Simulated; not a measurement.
# Stack of V2COS MXene under W2NCl2 MXene, shifted by a third of the diagonal in a perpendicular field, part 2 of 2

What dipole does a perpendicular field induce in the stack of V2COS MXene under W2NCl2 MXene, shifted by a third of the diagonal? A positive field points along +c.

Plane-wave DFT, LDA, built-in PAW.

So far. Step 9 (Relaxing in the field, field 0.1 V/Å): The dipole is 0.122 e·Å, 0.0652 e·Å from its value without field. Step 10 (Field on, atoms free, field -0.1 V/Å): The dipole is -0.00969 e·Å, -0.0662 e·Å from its value without field.

## Step 11: Response, atoms relaxed

This step: plane-wave DFT, LDA, built-in PAW; response to a field along the normal, atoms relaxed.

The same analysis on the two relaxed runs holds the ionic part too; their mesh is coarser, so small differences from the held value can come from that.

This step gave:

```
equivalent conductor thickness p/(ε₀AE) : 16.32 Å
distance between the outer atoms        : 14.21 Å
```

The dipole of the cell by applied field:

| applied field (V/Å) | dipole of the cell (e·Å) |
| --- | --- |
| -0.1000 | -0.00969 |
| 0.1000 | 0.122 |

Local field over the applied field, running mean. From the potentials at -0.1 and 0.1 V/Å; running mean over 2.5 Å. Table of local field over applied field by z:

| z (Å) | local field over applied field |
| --- | --- |
| 5 | 0.997 |
| 6 | 0.970 |
| 7 | 0.817 |
| 8 | 0.466 |
| 9 | 0.145 |
| 10 | 0.0158 |
| 11 | 0.00940 |
| 12 | 0.00920 |
| 13 | 0.0101 |
| 14 | -7.2e-4 |
| 15 | 7.8e-4 |
| 16 | -0.00690 |
| 17 | -0.00428 |
| 18 | 0.00810 |
| 19 | 0.0440 |
| 20 | 0.00555 |
| 21 | -0.0903 |
| 22 | -0.0655 |
| 23 | 0.192 |
| 24 | 0.486 |
| 25 | 0.708 |
| 26 | 0.956 |
| 27 | 0.995 |
| 28 | 0.999 |

Electrons, planar mean, per unit field. The induced electron density by z:

z (Å), induced electron density (e/Å³ per V/Å) and a bar from the least value:
```
      4.5     0.0000 ##############
      5.0     0.0000 ##############
      5.5     0.0000 ##############
      6.0     0.0001 ##############
      6.5     0.0004 ##############
      7.0     0.0011 ###############
      7.5     0.0024 #################
      8.0     0.0032 ##################
      8.5     0.0015 ################
      9.0     0.0009 ###############
      9.5     0.0006 ###############
     10.0    -0.0024 ###########
     10.5    -0.0012 #############
     11.0     0.0032 ##################
     11.5     0.0007 ###############
     12.0     0.0006 ###############
     12.5     0.0019 ################
     13.0    -0.0007 #############
     13.5    -0.0004 ##############
     14.0    -0.0005 #############
     14.5    -0.0003 ##############
     15.0    -0.0001 ##############
     15.5    -0.0001 ##############
     16.0    -0.0005 #############
     16.5    -0.0001 ##############
     17.0     0.0002 ##############
     17.5     0.0007 ###############
     18.0     0.0009 ###############
     18.5    -0.0001 ##############
     19.0    -0.0006 #############
     19.5     0.0008 ###############
     20.0    -0.0013 #############
     20.5    -0.0074 ######
     21.0    -0.0125 
     21.5     0.0033 ##################
     22.0     0.0143 ##############################
     22.5     0.0098 #########################
     23.0     0.0011 ###############
     23.5    -0.0041 #########
     24.0    -0.0090 ####
     24.5    -0.0042 #########
     25.0    -0.0016 ############
     25.5    -0.0006 #############
     26.0    -0.0002 ##############
     26.5    -0.0001 ##############
     27.0     0.0000 ##############
     27.5     0.0000 ##############
     28.0     0.0000 ##############
```

The induced dipole is that of a conductor 16.32 Å thick.

## Step 12: A changed input

This step: plane-wave DFT, LDA, built-in PAW, but for the change named below.

A run with a changed input: it repeats the earlier run at 0.1 V/Å with accuracy to low and hamiltonian.dispersion to d3bjatm.

File input.yaml:

```yaml
crystal:
  lattice:
    - [2.8993384656, 0.0, 0.0]
    - [-1.4496692328, 2.5109007654, 0.0]
    - [0.0, 0.0, 32.2036960035]
  atoms:
    - { symbol: S, position: [0.3333333333, 0.6666666667, 0.2794710271] }
    - { symbol: V, position: [0.6666666667, 0.3333333333, 0.3295663366] }
    - { symbol: C, position: [0.0, 0.0, 0.3630620599] }
    - { symbol: V, position: [0.3333333333, 0.6666666667, 0.3991772479] }
    - { symbol: O, position: [0.6666666667, 0.3333333333, 0.4303678754] }
    - { symbol: Cl, position: [0.6666666667, 0.3333333333, 0.5198629596] }
    - { symbol: W, position: [0.0, 0.0, 0.5759647837] }
    - { symbol: "N", position: [0.3333333333, 0.6666666667, 0.6201135773] }
    - { symbol: W, position: [0.6666666667, 0.3333333333, 0.6636868793] }
    - { symbol: Cl, position: [0.0, 0.0, 0.7205289729] }
kpoints:
  mp_grid: { grid: [18, 18, 1] }
  band_path:
    path: [[0, 0, 0], [0.5, 0, 0], [0.33333333, 0.33333333, 0], [0, 0, 0]]
    npoints: 16
hamiltonian:
  xc: lda
  dispersion: d3bjatm
scf:
  occupations: { method: fermi_dirac, width: 0.05 }
  convergence: { dr2_threshold: 1.0e-10 }
efield:
  axis: 3
  dipole_correction: true
  ramp_position: 0.9603
  ramp_width: 0.0786
  amplitude: 0.1
output:
  write_potential: true
  write_density: true
  volumetric_format: npy
accuracy: low
```

Run with:

```
dft run input.yaml --threads 4 --pin off --max-ram 12288MiB --backend cpu --events-out ev --progress --plain --runs-dir out
```

Wall time 16 s (4 threads of AMD EPYC 9R14 (Zen 4), shared host); peak memory 0.97 GiB; 63 s of CPU time.

| quantity | this run | earlier run | difference |
| --- | --- | --- | --- |
| dipole along the normal (e·Å) | 0.1219 | 0.1219 | 0 |

The dipole moves by under 0.5 % or 5e-5 e·Å.

The change did no harm here.

## Step 13: The same run with other settings

This step: plane-wave DFT, LDA, built-in PAW.

Another changed input: it repeats the earlier run at 0.1 V/Å with scf.occupations.width from 0.05 removed and scf.occupations.method from fermi_dirac to tetrahedron.

Changes to input.yaml since step 12:

```diff
@@ -23,5 +23,4 @@
   xc: lda
-  dispersion: d3bjatm
 scf:
-  occupations: { method: fermi_dirac, width: 0.05 }
+  occupations: { method: tetrahedron }
   convergence: { dr2_threshold: 1.0e-10 }
@@ -37,2 +36 @@
   volumetric_format: npy
-accuracy: low
```

Wall time 27 s (4 threads); peak memory 0.96 GiB; 1.8 min of CPU time.

Numbers from this step:

```yaml
dipole_along_the_normal: 0.1215 e·Å
```

The electronic bands at the labelled points (eV, zero at the Fermi level):

| point | band 42 | band 43 | band 44 | band 45 | band 46 | band 47 | band 48 | band 49 |
| --- | --- | --- | --- | --- | --- | --- | --- | --- |
| Γ | -1.15 | -0.82 | -0.82 | -0.14 | -0.14 | -0.01 | 0.45 | 0.45 |
| halfway | -1.26 | -1.22 | -0.88 | -0.34 | 0.25 | 0.30 | 0.62 | 0.99 |
| M | -1.51 | -1.16 | 0.61 | 0.91 | 1.08 | 1.42 | 1.51 | 1.51 |
| halfway | -1.60 | -0.49 | 0.67 | 0.71 | 0.78 | 0.85 | 1.48 | 1.55 |
| K | -0.66 | -0.43 | -0.40 | 0.18 | 0.39 | 1.01 | 1.36 | 1.40 |
| halfway | -2.08 | -1.34 | -0.55 | -0.49 | -0.11 | 0.90 | 1.23 | 1.37 |
| Γ | -1.15 | -0.82 | -0.82 | -0.14 | -0.14 | -0.01 | 0.45 | 0.45 |

| quantity | this run | earlier run | difference |
| --- | --- | --- | --- |
| dipole along the normal (e·Å) | 0.1215 | 0.1219 | -3.2e-4 |

The dipole moves by under 0.5 % or 5e-5 e·Å. The run took 34 SCF cycles against 13.

Of the bands kept, 4 cross the Fermi level on this path.

## Step 14: What came out

```json
{"gap without field": "none", "work function, upper face": "4.06 eV", "step between the vacuum levels": "-1.40 eV", "equivalent conductor thickness, atoms held": "16.3 Å", "equivalent conductor thickness, atoms relaxed": "16.3 Å"}
```

The induced dipole equals that of a perfect conductor 16.26 Å thick, while the outer atoms lie 14.20 Å apart. The two faces differ: the vacuum level above lies 1.40 eV lower than the one below. Letting the atoms follow the field adds 0.07 Å to the equivalent conductor thickness: the ionic part of the response. There is no gap over 0.03 eV, with or without the field. The first relaxation ran with spin and lost its moment, and the later runs have none; other magnetic states were not tried. Spin-orbit coupling is left out, which matters for the bands of elements this heavy. The MXene's terminations sit over the metal atoms of its far layer; the site over carbon or nitrogen, which some compounds prefer, was not run.

[Logs are printed without paths, hosts, clocks, repeated set-up lines and the standing remarks that a program may print on its own settings, such as how far it seeks lower states.]

[Hosts, paths, dates, database ids (printed as entryN), source tags and the programs' standing remarks are cut or masked in the printed files.]

[Maps of the electrostatic potential energy from the program leave out the sawtooth potential of an applied field or a dipole correction, so their vacuum need not be flat; planar profiles and work functions include it.]
